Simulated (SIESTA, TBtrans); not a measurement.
# Transport through 13 atomic layers of GaSb(001), Sb-terminated, between W(100) leads (relaxed at zero bias, lead layers held)

Which level of theory is enough for the transmission of 13 atomic layers of GaSb(001), Sb-terminated, between W(100) leads (relaxed at zero bias, lead layers held)? The current runs along the third cell vector; the first and last atoms are layers of the leads.

Main program and level: SIESTA 5.4.2 and TBtrans 5.4.2; PBE, numerical atomic orbitals (DZP), PseudoDojo norm-conserving files converted to PSML; other levels are named step by step, in the first sound run; inputs show where later runs differ.

## Step 1: Set-up

The cell holds 39 atoms: 26 W, 7 Sb and 6 Ga. Cell: a = 4.497 Å, b = 4.497 Å, c = 41.601 Å, α = 90.0°, β = 90.0°, γ = 90.0°. Regions: left electrode layer, 8 atoms (8 W); scattering region, 23 atoms (10 W, 7 Sb and 6 Ga); right electrode layer, 8 atoms (8 W). The structure's axis is c.

## Step 2: Relaxing the channel

Contact distances set the coupling to the leads, so they are relaxed before any transport step; the lead layers are held so that they stay copies of the electrode cell.

RELAX.fdf

```
SystemLabel RELAX
NumberOfAtoms 39
NumberOfSpecies 3
%block ChemicalSpeciesLabel
  1 74 W
  2 51 Sb
  3 31 Ga
%endblock ChemicalSpeciesLabel
LatticeConstant 1.0 Ang
%block LatticeVectors
  4.497199 0.000000 0.000000
  0.000000 4.497199 0.000000
  0.000000 0.000000 41.600821
%endblock LatticeVectors
AtomicCoordinatesFormat Ang
%block AtomicCoordinatesAndAtomicSpecies
  0.000000 0.000000 0.795000 1
  2.248600 2.248600 0.795000 1
  2.248600 0.000000 2.385000 1
  0.000000 2.248600 2.385000 1
  0.000000 0.000000 3.975000 1
  2.248600 2.248600 3.975000 1
  2.248600 0.000000 5.565000 1
  0.000000 2.248600 5.565000 1
  0.000000 0.000000 7.155000 1
  2.248600 2.248600 7.155000 1
  2.248600 0.000000 8.745000 1
  0.000000 2.248600 8.745000 1
  0.000000 0.000000 10.864410 2
  2.248600 0.000000 12.387910 3
  2.248600 2.248600 13.911410 2
  0.000000 2.248600 15.434910 3
  0.000000 0.000000 16.958410 2
  2.248600 0.000000 18.481910 3
  2.248600 2.248600 20.005410 2
  0.000000 2.248600 21.528910 3
  0.000000 0.000000 23.052410 2
  2.248600 0.000000 24.575910 3
  2.248600 2.248600 26.099410 2
  0.000000 2.248600 27.622910 3
  0.000000 0.000000 29.146410 2
  2.248600 0.000000 31.265821 1
  0.000000 2.248600 31.265821 1
  0.000000 0.000000 32.855821 1
  2.248600 2.248600 32.855821 1
  2.248600 0.000000 34.445821 1
  0.000000 2.248600 34.445821 1
  0.000000 0.000000 36.035821 1
  2.248600 2.248600 36.035821 1
  2.248600 0.000000 37.625821 1
  0.000000 2.248600 37.625821 1
  0.000000 0.000000 39.215821 1
  2.248600 2.248600 39.215821 1
  2.248600 0.000000 40.805821 1
  0.000000 2.248600 40.805821 1
%endblock AtomicCoordinatesAndAtomicSpecies
XC.Functional GGA
XC.Authors PBE
PAO.BasisSize DZP
PAO.EnergyShift 0.01 Ry
PAO.SplitNorm 0.15
Mesh.Cutoff 200 Ry
ElectronicTemperature 1200 K
Spin non-polarized
MaxSCFIterations 100
SCF.MustConverge false
SCF.DM.Tolerance 0.001
SCF.H.Tolerance 0.01 eV
SCF.Mixer.Method Pulay
SCF.Mixer.Weight 0.1
SCF.Mixer.History 8
WriteMullikenPop 1
%block kgrid.MonkhorstPack
  3 0 0 0.0
  0 3 0 0.0
  0 0 1 0.0
%endblock kgrid.MonkhorstPack
MD.TypeOfRun Broyden
MD.Steps 14
MD.MaxForceTol 0.1 eV/Ang
MD.MaxDispl 0.15 Ang
Geometry.Must.Converge false
WriteForces true
WriteMDXmol true
%block Geometry.Constraints
  atom [1 -- 8]
  atom [32 -- 39]
%endblock Geometry.Constraints
```

On the command line:

```console
$ OMP_NUM_THREADS=1 mpirun -n 4 siesta RELAX.fdf > relax.out
```

The program printed:

```text
[set-up: chosen lines alone; mixer, timer, moment and ruler lines and repeats of a warning are left out throughout]
                           *  WELCOME TO SIESTA  *
reinit: Reading from file RELAX.fdf
reinit: System Label: RELAX
Semicore shell(s) with  8 electrons included in the valence for W
Semicore shell(s) with 10 electrons included in the valence for Sb
Semicore shell(s) with 10 electrons included in the valence for Ga
%block PAO.Basis                 # Define Basis set
# WARNING: This information might be incomplete!
W                     5                    # Species label, number of l-shells
 n=5   0   1                         # n, l, Nzeta
   2.777
   1.000
 n=6   0   2                         # n, l, Nzeta
   6.681      4.937
   1.000      1.000
 n=5   1   1                         # n, l, Nzeta
   3.293
   1.000
 n=6   1   1                         # n, l, Nzeta
   6.681
   1.000
 n=5   2   2                         # n, l, Nzeta
   5.647      3.913
   1.000      1.000
Sb                    4                    # Species label, number of l-shells
 n=5   0   2                         # n, l, Nzeta
   5.307      3.824
   1.000      1.000
 n=5   1   2                         # n, l, Nzeta
   6.817      4.987
   1.000      1.000
 n=4   2   1                         # n, l, Nzeta
   3.101
   1.000
 n=5   2   1                         # n, l, Nzeta
   6.817
   1.000
Ga                    4                    # Species label, number of l-shells
 n=4   0   2                         # n, l, Nzeta
   5.761      4.135
   1.000      1.000
 n=4   1   2                         # n, l, Nzeta
   7.969      5.866
   1.000      1.000
 n=3   2   1                         # n, l, Nzeta
   3.094
   1.000
 n=4   2   1                         # n, l, Nzeta
   7.969
   1.000
%endblock PAO.Basis
siesta: System type = bulk
initatomlists: Number of atoms, orbitals, and projectors:     39   728  1066
redata: Spin configuration                          = none
redata: Mesh Cutoff                                 =   200.0000 Ry
redata: Max. number of SCF Iter                     =      100
Total number of electrons:   547.000000
siesta: k-grid: Number of k-points = 5
  [ 1 -- 8 ]
  [ 32 -- 39 ]
                        Begin Broyden opt. move =      0
Attempting to read DM from file... Failed...
InitMesh: MESH = 40 x 40 x 360 = 576000
InitMesh: Mesh cutoff (required, used) =   200.000   206.968 Ry
[...]
iscf     Eharris(eV)        E_KS(eV)     FreeEng(eV)     dDmax    Ef(eV) dHmax(eV)
   scf:    1   -82785.796326   -83227.863785   -83228.580946  1.058249 -2.458808 85.758047
   scf:    2    80897.749046   -30530.839547   -30531.910687  3.367297 -5.728772**********
   scf:    3   -76193.612006   -83061.183003   -83061.820791  3.469874 -2.995818123.820769
   scf:    4   -83530.801272   -83392.187565   -83392.642335  0.225593 -2.816356 42.333144
   scf:    5   -83434.403623   -83417.720617   -83418.267934  0.086376 -2.855180 24.427843
   scf:    6   -83421.638928   -83421.924986   -83422.492430  0.057275 -2.943436 19.440839
   scf:    7   -83428.720878   -83427.515565   -83428.094049  0.041035 -2.994097 12.122514
   scf:    8   -83398.178179   -83423.882481   -83424.607334  0.143843 -3.295598 21.773556
   scf:    9   -83434.696342   -83433.876557   -83434.513849  0.056477 -3.399912  6.453755
   scf:   10   -83433.881948   -83434.165242   -83434.827312  0.028990 -3.386574  4.892243
   scf:   11   -83434.501346   -83434.551777   -83435.221213  0.018525 -3.362177  1.927013
   scf:   12   -83434.590594   -83434.777449   -83435.424342  0.015681 -3.381501  1.071408
[... 124 or more further cycles, with the geometry moves between them ...]
   scf:   16   -83435.892417   -83435.892393   -83436.475640  0.000182 -3.361524  0.008956
SCF Convergence by DM+H criterion
max |DM_out - DM_in|         :     0.0001821637
max |H_out - H_in|      (eV) :     0.0089564945
SCF cycle converged after 16 iterations
[...]
siesta: E_KS(eV) =           -83435.8924
[...]
Max    0.165604    constrained
[...]
[... cut ...]
[...]
InitMesh: MESH = 40 x 40 x 360 = 576000
InitMesh: Mesh cutoff (required, used) =   200.000   206.968 Ry
[...]
iscf     Eharris(eV)        E_KS(eV)     FreeEng(eV)     dDmax    Ef(eV) dHmax(eV)
   scf:    1   -83429.356552   -83433.826201   -83434.454236  0.028615 -3.296054  5.949804
   scf:    2   -44195.473446   -70397.070890   -70398.159540  2.813912 -3.667779538.784038
   scf:    3   -83607.494912   -83429.371027   -83429.938556  2.809168 -3.428607 18.650527
   scf:    4   -83405.374788   -83428.999506   -83429.591646  0.076789 -3.398382 16.628073
   scf:    5   -83435.276643   -83435.790326   -83436.370319  0.035051 -3.351235  1.540597
   scf:    6   -83435.899624   -83435.866610   -83436.448179  0.004474 -3.354192  0.918454
   scf:    7   -83435.897394   -83435.885145   -83436.465997  0.001103 -3.356673  0.508182
   scf:    8   -83435.896318   -83435.891398   -83436.471827  0.000581 -3.357959  0.441808
   scf:    9   -83435.901356   -83435.900444   -83436.479466  0.001522 -3.361741  0.053287
   scf:   10   -83435.900576   -83435.900555   -83436.479543  0.000204 -3.361653  0.023869
   scf:   11   -83435.900445   -83435.900506   -83436.479560  0.000104 -3.361571  0.005366
SCF Convergence by DM+H criterion
max |DM_out - DM_in|         :     0.0001042106
max |H_out - H_in|      (eV) :     0.0053656404
SCF cycle converged after 11 iterations
[...]
siesta: E_KS(eV) =           -83435.9005
[...]
Max    0.075485    constrained
[...]
outcoor: Relaxed atomic coordinates (Ang):
[...]
siesta: Final energy (eV):
siesta:  Band Struct. =  -15350.945920
siesta:       Kinetic =   34670.517788
siesta:       Hartree =  140476.123151
siesta:         Edftu =       0.000000
siesta:       Eso     =       0.000000
siesta:    Ext. field =       0.000000
siesta:         Exch. =  -18235.154912
siesta:         Corr. =   -1217.159662
siesta:     Bulk bias =       0.000000
siesta:   Exch.-corr. =  -19452.314574
siesta:  Ion-electron = -318082.753732
siesta:       Ion-ion =   78952.526861
siesta:       Ekinion =       0.000000
siesta: D3 dispersion =       0.000000
siesta:         Total =  -83435.900506
siesta:         Fermi =      -3.361571
[...]
WARNING: BASIS_ENTHALPY and BASIS_HARRIS_ENTHALPY files are deprecated. They will be removed in future releases.
[...]
Job completed
Job completed
```

Run time: 12 min. Hardware: 4 MPI ranks of Arm Neoverse V1, shared host; peak memory 1.3 GiB.

The steps of the relaxation:

| step | energy less that of the first step (eV) |
| --- | --- |
| 1 | 0.0000 |
| 2 | -0.2466 |
| 3 | -0.7573 |
| 4 | -0.9559 |
| 5 | -0.9723 |
| 6 | -1.0411 |
| 7 | -1.0367 |
| 8 | -1.0766 |
| 9 | -1.0685 |
| 10 | -1.0766 |

The atoms that moved most (Å):

```csv
atom,dx,dy,dz,length
Sb13,0.000,0.000,-0.414,0.414
Sb25,0.000,0.000,0.408,0.408
Ga14,0.000,0.000,-0.077,0.077
Ga24,0.000,0.000,0.074,0.074
W26,0.000,0.000,0.063,0.063
W12,0.000,0.000,-0.063,0.063
Sb15,0.000,0.000,-0.051,0.051
Sb23,0.000,0.000,0.051,0.051
```

Final coordinates:

```xyz
39
Lattice="4.4972 0.0000 0.0000 0.0000 4.4972 0.0000 0.0000 0.0000 41.6008" Properties=species:S:1:pos:R:3 pbc="T T T"
W     0.0000    0.0000    0.7950
W     2.2486    2.2486    0.7950
W     2.2486    0.0000    2.3850
W     0.0000    2.2486    2.3850
W     0.0000    0.0000    3.9750
W     2.2486    2.2486    3.9750
W     2.2486    0.0000    5.5650
W     0.0000    2.2486    5.5650
W     0.0000    0.0000    7.1509
W     2.2486    2.2486    7.2052
W     2.2486    0.0000    8.6972
W     0.0000    2.2486    8.6822
Sb    0.0000    0.0000   10.4502
Ga    2.2486    0.0000   12.3107
Sb    2.2486    2.2486   13.8601
Ga    0.0000    2.2486   15.4418
Sb    0.0000    0.0000   16.9674
Ga    2.2486    0.0000   18.4914
Sb    2.2486    2.2486   20.0052
Ga    0.0000    2.2486   21.5189
Sb    0.0000    0.0000   23.0432
Ga    2.2486    0.0000   24.5691
Sb    2.2486    2.2486   26.1501
Ga    0.0000    2.2486   27.6973
Sb    0.0000    0.0000   29.5541
W     2.2486    0.0000   31.3290
W     0.0000    2.2486   31.3146
W     0.0000    0.0000   32.8627
W     2.2486    2.2486   32.8057
W     2.2486    0.0000   34.4537
W     0.0000    2.2486   34.4581
W     0.0000    0.0000   36.0358
W     2.2486    2.2486   36.0358
W     2.2486    0.0000   37.6258
W     0.0000    2.2486   37.6258
W     0.0000    0.0000   39.2158
W     2.2486    2.2486   39.2158
W     2.2486    0.0000   40.8058
W     0.0000    2.2486   40.8058
```

Numbers from this step:

```yaml
free_energy: -83436.4796 eV
fermi_energy: -3.362 eV
orbitals: 728
largest_force_component_on_a_free_atom: 0.07548 eV/Å
geometry_steps: 11
```

The path lists 10 of the run's 11 geometries; the energy of the last one is missing from the table. From the first geometry to the last the energy changes by -1.08 eV.

## Step 3: The electrode

This step: PBE, numerical atomic orbitals (DZP), PseudoDojo norm-conserving files converted to PSML; periodic bulk run (SIESTA 5.4.2).

System of this step: principal layer of the lead. The cell holds 8 atoms: 8 W. Cell: a = 4.497 Å, b = 4.497 Å, c = 6.360 Å, α = 90.0°, β = 90.0°, γ = 90.0°. The structure's axis is c.

The half-infinite leads enter through self-energies, which come from the Hamiltonian of one bulk principal layer. This run also gives the lead's Fermi level, to which the junction is matched.

ELEC.fdf

```
SystemLabel ELEC
NumberOfAtoms 8
NumberOfSpecies 3
%block ChemicalSpeciesLabel
  1 74 W
  2 51 Sb
  3 31 Ga
%endblock ChemicalSpeciesLabel
LatticeConstant 1.0 Ang
%block LatticeVectors
  4.497199 0.000000 0.000000
  0.000000 4.497199 0.000000
  0.000000 0.000000 6.360000
%endblock LatticeVectors
AtomicCoordinatesFormat Ang
%block AtomicCoordinatesAndAtomicSpecies
  0.000000 0.000000 0.795000 1
  2.248600 2.248600 0.795000 1
  2.248600 0.000000 2.385000 1
  0.000000 2.248600 2.385000 1
  0.000000 0.000000 3.975000 1
  2.248600 2.248600 3.975000 1
  2.248600 0.000000 5.565000 1
  0.000000 2.248600 5.565000 1
%endblock AtomicCoordinatesAndAtomicSpecies
XC.Functional GGA
XC.Authors PBE
PAO.BasisSize DZP
PAO.EnergyShift 0.01 Ry
PAO.SplitNorm 0.15
Mesh.Cutoff 300 Ry
ElectronicTemperature 300 K
Spin non-polarized
MaxSCFIterations 200
SCF.MustConverge true
SCF.DM.Tolerance 0.0001
SCF.H.Tolerance 0.001 eV
SCF.Mixer.Method Pulay
SCF.Mixer.Weight 0.05
SCF.Mixer.History 10
WriteMullikenPop 1
%block kgrid.MonkhorstPack
  6 0 0 0.0
  0 6 0 0.0
  0 0 16 0.0
%endblock kgrid.MonkhorstPack
Diag.ParallelOverK true
TS.HS.Save true
TS.DE.Save true
```

On the command line:

```console
$ OMP_NUM_THREADS=1 mpirun -n 4 siesta ELEC.fdf > periodic.lead.out
```

The program printed:

```text
[set-up: chosen lines alone; mixer, timer, moment and ruler lines and repeats of a warning are left out throughout]
                           *  WELCOME TO SIESTA  *
reinit: Reading from file ELEC.fdf
reinit: System Label: ELEC
Semicore shell(s) with  8 electrons included in the valence for W
Semicore shell(s) with 10 electrons included in the valence for Sb
Semicore shell(s) with 10 electrons included in the valence for Ga
%block PAO.Basis                 # Define Basis set
# WARNING: This information might be incomplete!
W                     5                    # Species label, number of l-shells
 n=5   0   1                         # n, l, Nzeta
   2.777
   1.000
 n=6   0   2                         # n, l, Nzeta
   6.681      4.937
   1.000      1.000
 n=5   1   1                         # n, l, Nzeta
   3.293
   1.000
 n=6   1   1                         # n, l, Nzeta
   6.681
   1.000
 n=5   2   2                         # n, l, Nzeta
   5.647      3.913
   1.000      1.000
Sb                    4                    # Species label, number of l-shells
 n=5   0   2                         # n, l, Nzeta
   5.307      3.824
   1.000      1.000
 n=5   1   2                         # n, l, Nzeta
   6.817      4.987
   1.000      1.000
 n=4   2   1                         # n, l, Nzeta
   3.101
   1.000
 n=5   2   1                         # n, l, Nzeta
   6.817
   1.000
Ga                    4                    # Species label, number of l-shells
 n=4   0   2                         # n, l, Nzeta
   5.761      4.135
   1.000      1.000
 n=4   1   2                         # n, l, Nzeta
   7.969      5.866
   1.000      1.000
 n=3   2   1                         # n, l, Nzeta
   3.094
   1.000
 n=4   2   1                         # n, l, Nzeta
   7.969
   1.000
%endblock PAO.Basis
siesta: System type = bulk
initatomlists: Number of atoms, orbitals, and projectors:      8   152   256
redata: Spin configuration                          = none
redata: Mesh Cutoff                                 =   300.0000 Ry
redata: Max. number of SCF Iter                     =      200
Total number of electrons:   112.000000
siesta: k-grid: Number of k-points = 312
Attempting to read DM from file... Failed...
InitMesh: MESH = 48 x 48 x 72 = 165888
InitMesh: Mesh cutoff (required, used) =   300.000   314.848 Ry
[...]
iscf     Eharris(eV)        E_KS(eV)     FreeEng(eV)     dDmax    Ef(eV) dHmax(eV)
   scf:    1   -16476.007935   -16500.896190   -16500.900417  1.044238 -1.955937  5.315237
   scf:    2   -16502.315312   -16501.611034   -16501.615949  0.023557 -2.026431  4.903682
   scf:    3   -16508.234701   -16505.693063   -16505.698401  0.251295 -2.965513  0.025599
   scf:    4   -16505.693938   -16505.694057   -16505.699251  0.006399 -2.942671  0.096520
   scf:    5   -16505.695919   -16505.695063   -16505.700224  0.009257 -2.963990  0.009950
   scf:    6   -16505.695061   -16505.695062   -16505.700224  0.000090 -2.963917  0.010441
   scf:    7   -16505.695079   -16505.695072   -16505.700236  0.000881 -2.967606  0.000272
   scf:    8   -16505.695072   -16505.695072   -16505.700236  0.000012 -2.967636  0.000286
SCF Convergence by DM+H criterion
max |DM_out - DM_in|         :     0.0000118398
max |H_out - H_in|      (eV) :     0.0002859926
SCF cycle converged after 8 iterations
[...]
siesta: E_KS(eV) =           -16505.6951
[...]
Max    0.000010    constrained
[...]
siesta: Final energy (eV):
siesta:  Band Struct. =   -3528.795237
siesta:       Kinetic =    4407.128239
siesta:       Hartree =    1755.997812
siesta:         Edftu =       0.000000
siesta:       Eso     =       0.000000
siesta:    Ext. field =       0.000000
siesta:         Exch. =   -3359.630577
siesta:         Corr. =    -244.122863
siesta:     Bulk bias =       0.000000
siesta:   Exch.-corr. =   -3603.753441
siesta:  Ion-electron =   -8968.700015
siesta:       Ion-ion =  -10096.367668
siesta:       Ekinion =       0.000000
siesta: D3 dispersion =       0.000000
siesta:         Total =  -16505.695072
siesta:         Fermi =      -2.967636
[...]
WARNING: BASIS_ENTHALPY and BASIS_HARRIS_ENTHALPY files are deprecated. They will be removed in future releases.
[...]
Mulliken Atomic Populations:
Atom #   charge [q] valence [e]  Species
     1    -0.000000   14.000000  W
     2     0.000001   13.999999  W
     3    -0.000000   14.000000  W
     4    -0.000000   14.000000  W
     5    -0.000000   14.000000  W
     6     0.000001   13.999999  W
     7    -0.000000   14.000000  W
     8    -0.000000   14.000000  W
--------------------
 Total     0.000000
[...]
Job completed
Job completed
```

Wall time 25 s (4 MPI ranks); peak memory 0.88 GiB.

This step gave:

```
free energy                                    : -16505.7002 eV
Fermi energy                                   : -2.968 eV
orbitals                                       : 152
largest coupling past the next principal layer : 0 eV
```

SIESTA lists orbital radii in bohr. The longest on the lead's atoms, 6.68 bohr, is 3.54 Å, so two such orbitals overlap up to 7.07 Å; the nearest atoms of layers two apart are 8.26 Å apart. The projectors of the pseudopotentials let the Hamiltonian reach a little farther than the overlap.

A principal layer may touch only the next one. The stored Hamiltonian has no element past the next layer.

(Continued in part 2 of 3.)

[Logs are printed without paths, hosts, clocks, repeated set-up lines and the standing remarks that a program may print on its own settings, such as how far it seeks lower states.]

[Hosts, paths, dates, database ids (printed as entryN), source tags and the programs' standing remarks are cut or masked in the printed files.]

[The hand estimate by Mott's formula is printed only where it lies within 25 % of the full integral.]
